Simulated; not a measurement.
# 2H-TaSe2 monolayer in a perpendicular field

Wanted: the out-of-plane response of the 2H-TaSe2 monolayer. A positive field points along +c.

Main program and level: unnamed code; plane-wave DFT, PBE-D3(BJ), built-in PAW (set soft_1); PAW set soft_1.

**1. The structure**

The cell holds 3 atoms: 2 Se and 1 Ta. Cell: a = 3.470 Å, b = 3.470 Å, c = 38.568 Å, α = 90.0°, β = 90.0°, γ = 120.0°. Vacuum lies along c.

**2. Relaxing the slab**

The starting cell is a guess, so the in-plane lattice and the atoms are relaxed first, with the slab cut off from its images along the normal.

File input.yaml:

```yaml
crystal:
  lattice:
    - [3.47, 0.0, 0.0]
    - [-1.735, 3.0051081511, 0.0]
    - [0.0, 0.0, 38.5676871793]
  atoms:
    - { symbol: Se, position: [0.3333333333, 0.6666666667, 0.4511548727] }
    - { symbol: Ta, position: [0.0, 0.0, 0.5], spin: 1.0 }
    - { symbol: Se, position: [0.3333333333, 0.6666666667, 0.5488451273] }
  periodic: [true, true, false]
magnetization:
  spin_polarized: true
kpoints:
  mp_grid: { grid: [12, 12, 1] }
hamiltonian:
  xc: pbe
  dispersion: d3bj
  pseudopotentials: { kind: paw, paw: { folder: soft_1 } }
scf:
  occupations: { method: fermi_dirac, width: 0.05 }
  convergence: { dr2_threshold: 1.0e-09 }
relax:
  f_tol: 0.004
  max_steps: 90
  cell: {}
output:
  write_potential: true
  write_density: true
  volumetric_format: npy
```

On the command line:

```
$ dft run input.yaml --threads 2 --pin off --max-ram 3072MiB --backend cpu --events-out ev --progress --plain --runs-dir out
```

Numbers of over 12 decimals in the logs are rounded to 6 here.

The program printed:

```text
Warning: relax.cell: scf.convergence.dr2_threshold = 1e-9 eV is looser than the 1.58270245258e-10 eV advised for a relaxation that steers and ends on the stress (1e-10 eV for each atom of the cell: 3, times the square of relax.cell.stress_2d_tol = 0.05 N/m over 13.8 Å (the atoms' height at the walk's start and 5 Å past either face), 3.632e-2 GPa, over a crystal's default 0.05). What an SCF threshold leaves in a stress goes as its square root, and in the free energy as the threshold itself, and one threshold admits the most on a small cell: [figures from the program's tests cut] Set scf.convergence.dr2_threshold to 1.58270245258e-10 eV or tighter. [rest of the remark cut]
Engine: dft, x86_64-unknown-linux-gnu
Pseudopotentials: kind: paw
Pseudopotential: Se, paw, valence charge 16, recommended cutoff 420 eV (normal), soft_1/Se.paw
Pseudopotential: Ta, paw, valence charge 13, recommended cutoff 420 eV (normal), soft_1/Ta.paw
Functional definition: PBE
  parameter kappa = 0.804
  parameter beta = 0.066725
  exchange = pbe_x(kappa = kappa, mu = beta*pi^2/3)
  correlation = pbe_c(beta = beta)
Crystal: 3 atoms, lattice volume = 402.173 Å³
Basis set: ecut = 420 eV, 7803 PW (Γ), exchange–correlation on 48×48×540 points (8 copies of the dense FFT grid, shifted against one another)
Bands: 28, of which v1, the nominal top of the filled ones, is band 23 counted from 1 (22 counted from 0)
Symmetry: 12 space group operations
Space group: P-6m2 (ITA 187), of the structure as read, at distance tolerance 7.4e-5 Å
Magnetic group: BNS 187.209 (UNI 1439), of the structure as read, at distance tolerance 7.4e-5 Å
k-points: 19 of 144 (time reversal used)
Non-local potential: Se, projectors of the file, l = 0: 2, l = 1: 2, l = 2: 3, l = 3: 1
Non-local potential: Ta, projectors of the file, l = 0: 3, l = 1: 2, l = 2: 2, l = 3: 1
PAW form: soft (Blöchl's): semilocal exchange-correlation on the pseudo side does not see the compensation charge
PAW one-centre angular grid: Se, 590 points (default); XC on 64 Gauss nodes
PAW one-centre angular grid: Ta, 590 points (default); XC on 64 Gauss nodes
Initial density: superposition of atomic densities (neutral atoms: chi_scale 0, normalization atom)
Starting moments: Σ|m| = 1 μB on 1 of 3 sites
Initial wavefunctions: pseudopotential atomic-orbital guess
Functional: x = pbe(κ = 0.804, μ = 0.219515), c = pbe(β = 0.066725)
iter 1 solved again at ethr=2.92e-3 eV; its pass at ethr=3.10e-3 eV (dr2=1.31e0 eV) is discarded
SCF iter   1: F=—  HF=-20874.540942 eV  |F-HF|=—  |Δ(HF+E_count)|=         —  Δρ=8.44e-3 (↑8.44e-3 ↓7.00e-3)  dr2=1.31e0  dr2_m=2.44e-2  M=0.739 μB ∫|m|=0.831 μB  β_m=0.30  ethr=2.92e-3  ⟨swp⟩=2.0  Hψ=8492  notcnv=0
Mixer restart at iter 1: flushing history
preconditioner: auto → LDOS  [metal: Δε(μ)=0.112 eV  Ē_g=8.260 eV  σ=0.050 eV  W_gap=0.50  n_scr=22 (ndim 8)  ℏωp=7.6 eV  f_vac=0.797  D(μ)=1.23/eV (n_scr^D=8)]
spin=Collinear: LDOS preconditioning applied to the charge; magnetization (m = ρ↑ − ρ↓) channel mixes plain (no charge-response kernel on spin).
SCF iter   2: F=—  HF=-20874.297352 eV  |F-HF|=—  |Δ(HF+E_count)|=   2.44e-1  Δρ=5.47e-3 (↑5.47e-3 ↓4.63e-3)  dr2=4.59e-1  dr2_m=1.28e-2  M=0.735 μB ∫|m|=0.816 μB  β_m=0.48  ethr=2.90e-3  ⟨swp⟩=2.9  Hψ=1728  notcnv=0
SCF iter   3: F=—  HF=-20874.202805 eV  |F-HF|=—  |Δ(HF+E_count)|=   9.45e-2  Δρ=1.72e-3 (↑1.71e-3 ↓1.72e-3)  dr2=3.49e-2  dr2_m=1.96e-3  M=0.729 μB ∫|m|=0.776 μB  β_m=0.52  ethr=1.02e-3  ⟨swp⟩=3.2  Hψ=1918  notcnv=0  defer=15
SCF iter   4: F=—  HF=-20874.206419 eV  |F-HF|=—  |Δ(HF+E_count)|=         —  Δρ=7.87e-4 (↑7.87e-4 ↓7.45e-4)  dr2=1.72e-3  dr2_m=1.36e-3  M=0.691 μB ∫|m|=0.717 μB  β_m=0.52  ethr=7.76e-5  ⟨swp⟩=3.2  Hψ=2130  notcnv=0  defer=20
SCF iter   5: F=—  HF=-20874.207766 eV  |F-HF|=—  |Δ(HF+E_count)|=   1.35e-3  Δρ=4.09e-4 (↑3.61e-4 ↓4.09e-4)  dr2=2.80e-4  dr2_m=3.97e-4  M=0.691 μB ∫|m|=0.711 μB  β_m=0.76  ethr=3.82e-6  ⟨swp⟩=2.9  Hψ=1999  notcnv=0  defer=25
SCF iter   6: F=—  HF=-20874.208394 eV  |F-HF|=—  |Δ(HF+E_count)|=   6.28e-4  Δρ=9.40e-5 (↑8.56e-5 ↓9.40e-5)  dr2=3.31e-5  dr2_m=2.68e-5  M=0.685 μB ∫|m|=0.700 μB  β_m=0.80  ethr=6.23e-7  ⟨swp⟩=3.1  Hψ=2065  notcnv=0  defer=25
SCF iter   7: F=—  HF=-20874.208418 eV  |F-HF|=—  |Δ(HF+E_count)|=   2.35e-5  Δρ=3.92e-5 (↑3.59e-5 ↓3.92e-5)  dr2=6.04e-6  dr2_m=4.77e-6  M=0.682 μB ∫|m|=0.695 μB  β_m=0.90  ethr=7.36e-8  ⟨swp⟩=3.8  Hψ=2408  notcnv=0  defer=26
SCF iter   8: F=—  HF=-20874.208428 eV  |F-HF|=—  |Δ(HF+E_count)|=   9.93e-6  Δρ=1.51e-5 (↑1.51e-5 ↓1.48e-5)  dr2=5.68e-7  dr2_m=7.25e-7  M=0.678 μB ∫|m|=0.690 μB  β_m=0.90  ethr=1.34e-8  ⟨swp⟩=3.4  Hψ=2351  notcnv=0  defer=26
SCF iter   9: F=—  HF=-20874.208430 eV  |F-HF|=—  |Δ(HF+E_count)|=   1.88e-6  Δρ=9.50e-6 (↑7.72e-6 ↓9.50e-6)  dr2=4.46e-7  dr2_m=2.40e-7  M=0.676 μB ∫|m|=0.688 μB  β_m=0.95  ethr=1.26e-9  ⟨swp⟩=3.7  Hψ=2415  notcnv=0  defer=26
SCF iter  10: F=—  HF=-20874.208431 eV  |F-HF|=—  |Δ(HF+E_count)|=   1.15e-6  Δρ=4.08e-6 (↑3.51e-6 ↓4.08e-6)  dr2=2.14e-8  dr2_m=5.08e-8  M=0.675 μB ∫|m|=0.687 μB  β_m=0.98  ethr=9.91e-10  ⟨swp⟩=3.8  Hψ=2576  notcnv=0  defer=26
SCF iter  11: F=—  HF=-20874.208431 eV  |F-HF|=—  |Δ(HF+E_count)|=   3.45e-7  Δρ=6.92e-7 (↑6.92e-7 ↓6.06e-7)  dr2=5.26e-10  dr2_m=1.40e-9  M=0.674 μB ∫|m|=0.686 μB  β_m=0.99  ethr=4.75e-11  ⟨swp⟩=4.3  Hψ=2571  notcnv=0  defer=26
SCF iter  12: F=-20874.208431 eV  HF=-20874.208431 eV  |F-HF|=2.42e-9  |Δ(HF+E_count)|=   1.06e-8  Δρ=1.12e-7 (↑1.12e-7 ↓1.00e-7)  dr2=1.02e-10  dr2_m=1.80e-11  M=0.674 μB ∫|m|=0.685 μB  ethr=1.17e-12  ⟨swp⟩=8.8  Hψ=8138  notcnv=0
SCF 1 converged in 12 iterations: F = -20874.208431 eV  dr2 = 1.02e-10
  greatest PAW one-centre occupation: 1.000 electrons in one spin orbital (limit 2), on the Se atom at site 0 (counted from 0), in its partial waves of l = 2
relax step   1: F+E_penalty+E_count = -20874.20843109 eV  Δ(F+E_penalty+E_count) = +0.000e0 eV  max|allowed force component| = 2.483e0 eV/Å  Δτ_max = 0.0000 Å  P = -5.264 N/m  Ω = 402.173 Å³  fix = [c, alpha, beta]  reactions: c -0.000 N/m  (12 SCF iters, accepted)
Crystal: 3 atoms, lattice volume = 398.961 Å³
Basis set: ecut = 420 eV, 7731 PW (Γ), exchange–correlation on 48×48×540 points (8 copies of the dense FFT grid, shifted against one another)
Initial density: handed on by an earlier stage of this run
Starting moments: Σ|m| = 1 μB on 1 of 3 sites; this step starts from the density that it was given
Initial wavefunctions: those handed on with the density
iter 1 solved again at ethr=3.17e-4 eV; its pass at ethr=3.10e-3 eV (dr2=1.43e-1 eV) is discarded
[...]
SCF 3 converged in 10 iterations: F = -20874.809170 eV  dr2 = 6.10e-12
relax step   3: F+E_penalty+E_count = -20874.80916986 eV  Δ(F+E_penalty+E_count) = -4.794e-3 eV  max|allowed force component| = 7.301e-2 eV/Å  Δτ_max = 0.0105 Å  P = +0.190 N/m  Ω = 394.187 Å³  energy of the carried Pulay correction = +1.351e-4 eV  fix = [c, alpha, beta]  reactions: c +0.000 N/m  (10 SCF iters, accepted)
[...]
relax step   4: F+E_penalty+E_count = -20874.80951838 eV  Δ(F+E_penalty+E_count) = -3.485e-4 eV  max|allowed force component| = 6.134e-3 eV/Å  Δτ_max = 0.0047 Å  P = +0.008 N/m  Ω = 394.453 Å³  energy of the carried Pulay correction = +1.306e-4 eV  fix = [c, alpha, beta]  reactions: c +0.000 N/m  (8 SCF iters, accepted)
[...]
relax step   5: F+E_penalty+E_count = -20874.80952019 eV  Δ(F+E_penalty+E_count) = -1.814e-6 eV  max|allowed force component| = 9.755e-5 eV/Å  Δτ_max = 0.0006 Å  P = -0.003 N/m  Ω = 394.577 Å³  energy of the carried Pulay correction = +1.285e-4 eV  fix = [c, alpha, beta]  reactions: c -0.000 N/m  (6 SCF iters, accepted)
Initial wavefunctions: pseudopotential atomic-orbital guess (no wavefunctions were taken with the density)
iter 1 solved again at ethr=4.51e-7 eV; its pass at ethr=3.10e-3 eV (dr2=2.03e-4 eV) is discarded
SCF iter   1: F=—  HF=-20874.809424 eV  |F-HF|=—  |Δ(HF+E_count)|=         —  Δρ=4.91e-6 (↑4.90e-6 ↓4.91e-6)  dr2=6.98e-8  dr2_m=4.77e-11  M=-0.000 μB ∫|m|=0.000 μB  β_m=0.65  ethr=4.51e-7  ⟨swp⟩=6.6  Hψ=11196  notcnv=0
eigensolver tolerance schedule: the retry pair's looser diagonalisation over-reported the residual by 2910.65 of it (diagonalisation noise at 0.74 of the residual, at the tolerance the schedule requests for it); recorded, not acted on — ethr = c·dr2/N_el stays at c = 1.0e-1
preconditioner: auto → Resta (q_TF=auto, 1.900 Å⁻¹)  ε∞=1.8  [insulator: Δε(μ)=0.152 eV  Ē_g=8.733 eV  σ=0.050 eV  W_gap=0.63  n_scr=22 (ndim 8)  ℏωp=7.7 eV  f_vac=0.813  D(μ)=2.28/eV (n_scr^D=12)  ε∞_Penn≈1.8  vacuum switching on, ρ_ref=5.5e-3 e/Å³]
spin=Collinear: Resta preconditioning applied to the charge; magnetization (m = ρ↑ − ρ↓) channel mixes plain (no charge-response kernel on spin).
SCF iter   2: F=—  HF=-20874.809357 eV  |F-HF|=—  |Δ(HF+E_count)|=   6.67e-5  Δρ=2.03e-6 (↑2.02e-6 ↓2.03e-6)  dr2=1.17e-8  dr2_m=3.15e-11  M=-0.000 μB ∫|m|=0.000 μB  β_m=0.56  ethr=1.55e-10  ⟨swp⟩=4.9  Hψ=3271  notcnv=0
SCF iter   3: F=—  HF=-20874.809357 eV  |F-HF|=—  |Δ(HF+E_count)|=   6.24e-9  Δρ=6.71e-7 (↑6.40e-7 ↓6.71e-7)  dr2=2.90e-9  dr2_m=2.10e-11  M=-0.000 μB ∫|m|=0.000 μB  β_m=0.62  ethr=2.59e-11  ⟨swp⟩=3.5  Hψ=2099  notcnv=0
SCF iter   4: F=—  HF=-20874.809357 eV  |F-HF|=—  |Δ(HF+E_count)|=   1.35e-9  Δρ=1.53e-7 (↑1.53e-7 ↓1.42e-7)  dr2=2.69e-10  dr2_m=1.40e-11  M=-0.000 μB ∫|m|=0.000 μB  β_m=0.58  ethr=6.44e-12  ⟨swp⟩=3.0  Hψ=1890  notcnv=0
SCF iter   5: F=-20874.809357 eV  HF=-20874.809357 eV  |F-HF|=1.13e-10  |Δ(HF+E_count)|=  6.18e-11  Δρ=5.13e-8 (↑5.13e-8 ↓3.56e-8)  dr2=8.07e-12  dr2_m=4.85e-12  M=-0.000 μB ∫|m|=0.000 μB  ethr=1.00e-12  ⟨swp⟩=12.3  Hψ=7840  notcnv=0
the starting moments were not kept: the SCF closed with an absolute magnetisation of 2.3e-5 μB, where they sum to 1 μB in size (1 site). That is at most 0.1 of that sum. Measured as dr2_m measures the in/out step, that magnetisation stands 7.2e-11 eV from none, at or under the dr2_threshold of 1.0e-9 eV: it is no larger than a step whose dr2_m would equal this threshold.
SCF 6 converged in 5 iterations: F = -20874.809357 eV  dr2 = 8.07e-12
relax step   6: F+E_penalty+E_count = -20874.80935741 eV  Δ(F+E_penalty+E_count) = +1.628e-4 eV  max|allowed force component| = 2.019e-4 eV/Å  Δτ_max = 0.0000 Å  P = -0.000 N/m  Ω = 394.577 Å³  fix = [c, alpha, beta]  reactions: c -0.000 N/m  stress off target by 6.60e-5 N/m on what of the cell is left free  SCF on the basis re-selected at this cell (its energy is not comparable with the rows above)  (5 SCF iters)
basis re-selected at this cell: Δ(F+E_penalty+E_count) = +1.628e-4 eV, ΔP = +0.003 N/m vs the last step (what re-selecting the basis moved, of the pressure what is left beyond the Pulay correction that the steps carried, after the strain that the cell walked since its last selection, with what the two solves' SCF thresholds leave and, on support functions, any second-order correction that the steps lacked; it is no m [...]
WARN: The input density's exchange-correlation potential varies sharply where the density is thin. Do not read a vacuum level from v_tot or v_xc, or from such a field of the output density. On a cell that repeats whose density bears no net charge and no dipole along the vacuum's axis use v_es (v_loc + v_h of the components); under efield.dipole_correction with no amplitude use v_es + v_field, which holds any external [...]
SCF converged after 5 iterations
Magnetization: -0.0000 μB (22.5000 up, 22.5000 down)
Absolute magnetization: 0.0000 μB (∫|ρ↑−ρ↓|, with the PAW one-centre terms)
Spin contamination: 0.0000 ħ² per cell (⟨S²⟩ above its minimum at these occupations)
Per-site moments (μB) at R_I (Å): [(-3.90398850488432e-7, 1.072580), (-1.1266145471988808e-5, 1.072580), (-3.903988505084623e-7, 1.072580)]
Free energy (F): -20874.809357 eV
Harris-Foulkes:  -20874.809357 eV  (|F-HF|=1.13e-10)
Internal energy: -20874.789719 eV  (E = F + TS)
E sigma→0 (E₀):  -20874.799538 eV
Entropy (-TS):   -0.019638 eV (-6.546 meV/atom)
Fermi energy:    -5.350774 eV
--- Per-component energies (eV) ---
  E_band       = -1612.739752
  E_kinetic    = 614.392511
  E_local      = -147609.578292  (includes V_loc(G=0)·N_el)
  E_nonlocal   = -719.822548
  E_hartree    = 73498.094193
  E_xc         = -491.754176
  E_vxc        = -414.798409  (∫ρ·V_xc dr)
  E_paw        = -12564.655414  (= ΣΔE_a)
  E_vpaw       = -479.120665  (= ΣTr[D̂ρ^β])
  E_aug_tail   = -0.000658  (compensation charges beyond the density's cutoff)
  E_ewald      = 66399.478763
  E_disp       = -0.944098  (pairwise vdW)
  E_smearing   = -0.019638  (= −TS)
  E_closure    = 0.000000  (closes the sum)
  Σ components = -20874.809357   (vs F -20874.809357, Δ=0.00e0)
--- Forces (eV/Å), atoms counted from 1 ---
  atom   1  Se    -0.00000000     0.00000000    -0.00020187
  atom   2  Ta    -0.00000000    -0.00000000     0.00000000
  atom   3  Se    -0.00000000     0.00000000     0.00020187
  max |Σ_I F_I| component: 1.39e-17 eV/Å
--- 2D stress c σ (N/m, compression-positive) ---
       -0.000066       0.000000       0.000000
       -0.000000      -0.000066      -0.000000
        0.000000       0.000000       0.000000
  P = ½ c Tr σ = -0.0001 N/m
--- Band table (eV; the first three rows and the last of 38) ---
  k-point 0 ↑: bands = [... 19 lower, -6.9931, -6.1704, -6.1704, -4.7093, -2.0979, -2.0979, -2.0071, -2.0071, ... 1 higher]
  k-point 1 ↑: bands = [... 19 lower, -7.1584, -6.3364, -6.1899, -4.7667, -2.3300, -2.2542, -2.0983, -1.9057, ... 1 higher]
  k-point 2 ↑: bands = [... 19 lower, -6.9443, -6.7236, -6.3662, -5.0158, -2.6736, -2.3170, -2.2908, -1.4643, ... 1 higher]
  k-point 18 ↓: bands = [... 19 lower, -8.6650, -8.1079, -7.1182, -4.6699, -3.1310, -1.6512, -1.1581, -0.0055, ... 1 higher]
  the weakly bound empty levels are not read free of the cell's end (no_gap_told)
--- Relaxed structure (5 steps of the walk, 5 accepted, 1 SCFs on fresh bases) ---
  F+E_penalty+E_count = -20874.80935741 eV   max|allowed force component| = 2.019e-4 eV/Å   (the final SCF, on the basis selected at the relaxed cell)
  cell:  # Å, volume = 394.5769 Å³
    - [3.437073, 0.0, 0.0]
    - [-1.718536, 2.976592, 0.0]
    - [0.0, 0.0, 38.5676871793]
  atoms:
    - { symbol: Se, position: [0.333333, 0.666667, 0.456434] }
    - { symbol: Ta, position: [0, -2.8783559898885975e-17, 0.5] }
    - { symbol: Se, position: [0.333333, 0.666667, 0.543566] }
```

It took 2.4 min on 2 threads of Intel Xeon Platinum 8259CL at 2.50GHz (Skylake/Cascade Lake), shared host; peak memory 0.96 GiB.

Step by step:

```tsv
step	energy less that of the first step (eV)	largest force component (eV/Å)	volume (Å³)
1	0.0000	2.4834	402.17
2	-0.5959	0.1910	398.96
3	-0.6007	0.0730	394.19
4	-0.6011	0.0061	394.45
5	-0.6011	0.0001	394.58
6*	-0.6009	0.0002	394.58
```

Relaxation steps marked * repeat the geometry before them on a plane-wave basis chosen anew for their cell, so energy and pressure can jump there.

The run keeps the 12 symmetry operations that it works with, so distortions that break them were not tested.

```tsv
cell as run	before	after	change
a (Å)	3.470	3.437	-0.9 %
b (Å)	3.470	3.437	-0.9 %
```

The atoms that moved most (Å, along periodic axes as changes of fractional coordinates times the final cell, across vacuum about the mean position):

```tsv
atom	dx	dy	dz	length
Se1	0.000	0.000	0.204	0.204
Se3	0.000	0.000	-0.204	0.204
```

Final coordinates:

```cif
data_structure
_symmetry_space_group_name_H-M 'P 1'
_symmetry_Int_Tables_number 1
_cell_length_a 3.4371
_cell_length_b 3.4371
_cell_length_c 38.5677
_cell_angle_alpha 90.000
_cell_angle_beta 90.000
_cell_angle_gamma 120.000
_cell_volume 394.58
loop_
_atom_site_label
_atom_site_type_symbol
_atom_site_fract_x
_atom_site_fract_y
_atom_site_fract_z
_atom_site_occupancy
Se1 Se 0.33333 0.66667 0.45643 1
Ta2 Ta 0.00000 0.00000 0.50000 1
Se3 Se 0.33333 0.66667 0.54357 1
```

This step gave:

```yaml
energy_at_zero_smearing: -20874.7995 eV
```

The lattice constant a goes from 3.470 to 3.437 Å.

[end of part 1 of 2]

[Logs are printed without paths, hosts, clocks, repeated set-up lines and the standing remarks that a program may print on its own settings, such as how far it seeks lower states.]

[Hosts, paths, dates, database ids (printed as entryN), source tags and the programs' standing remarks are cut or masked in the printed files.]

[Maps of the electrostatic potential energy from the program leave out the sawtooth potential of an applied field or a dipole correction, so their vacuum need not be flat; planar profiles and work functions include it.]
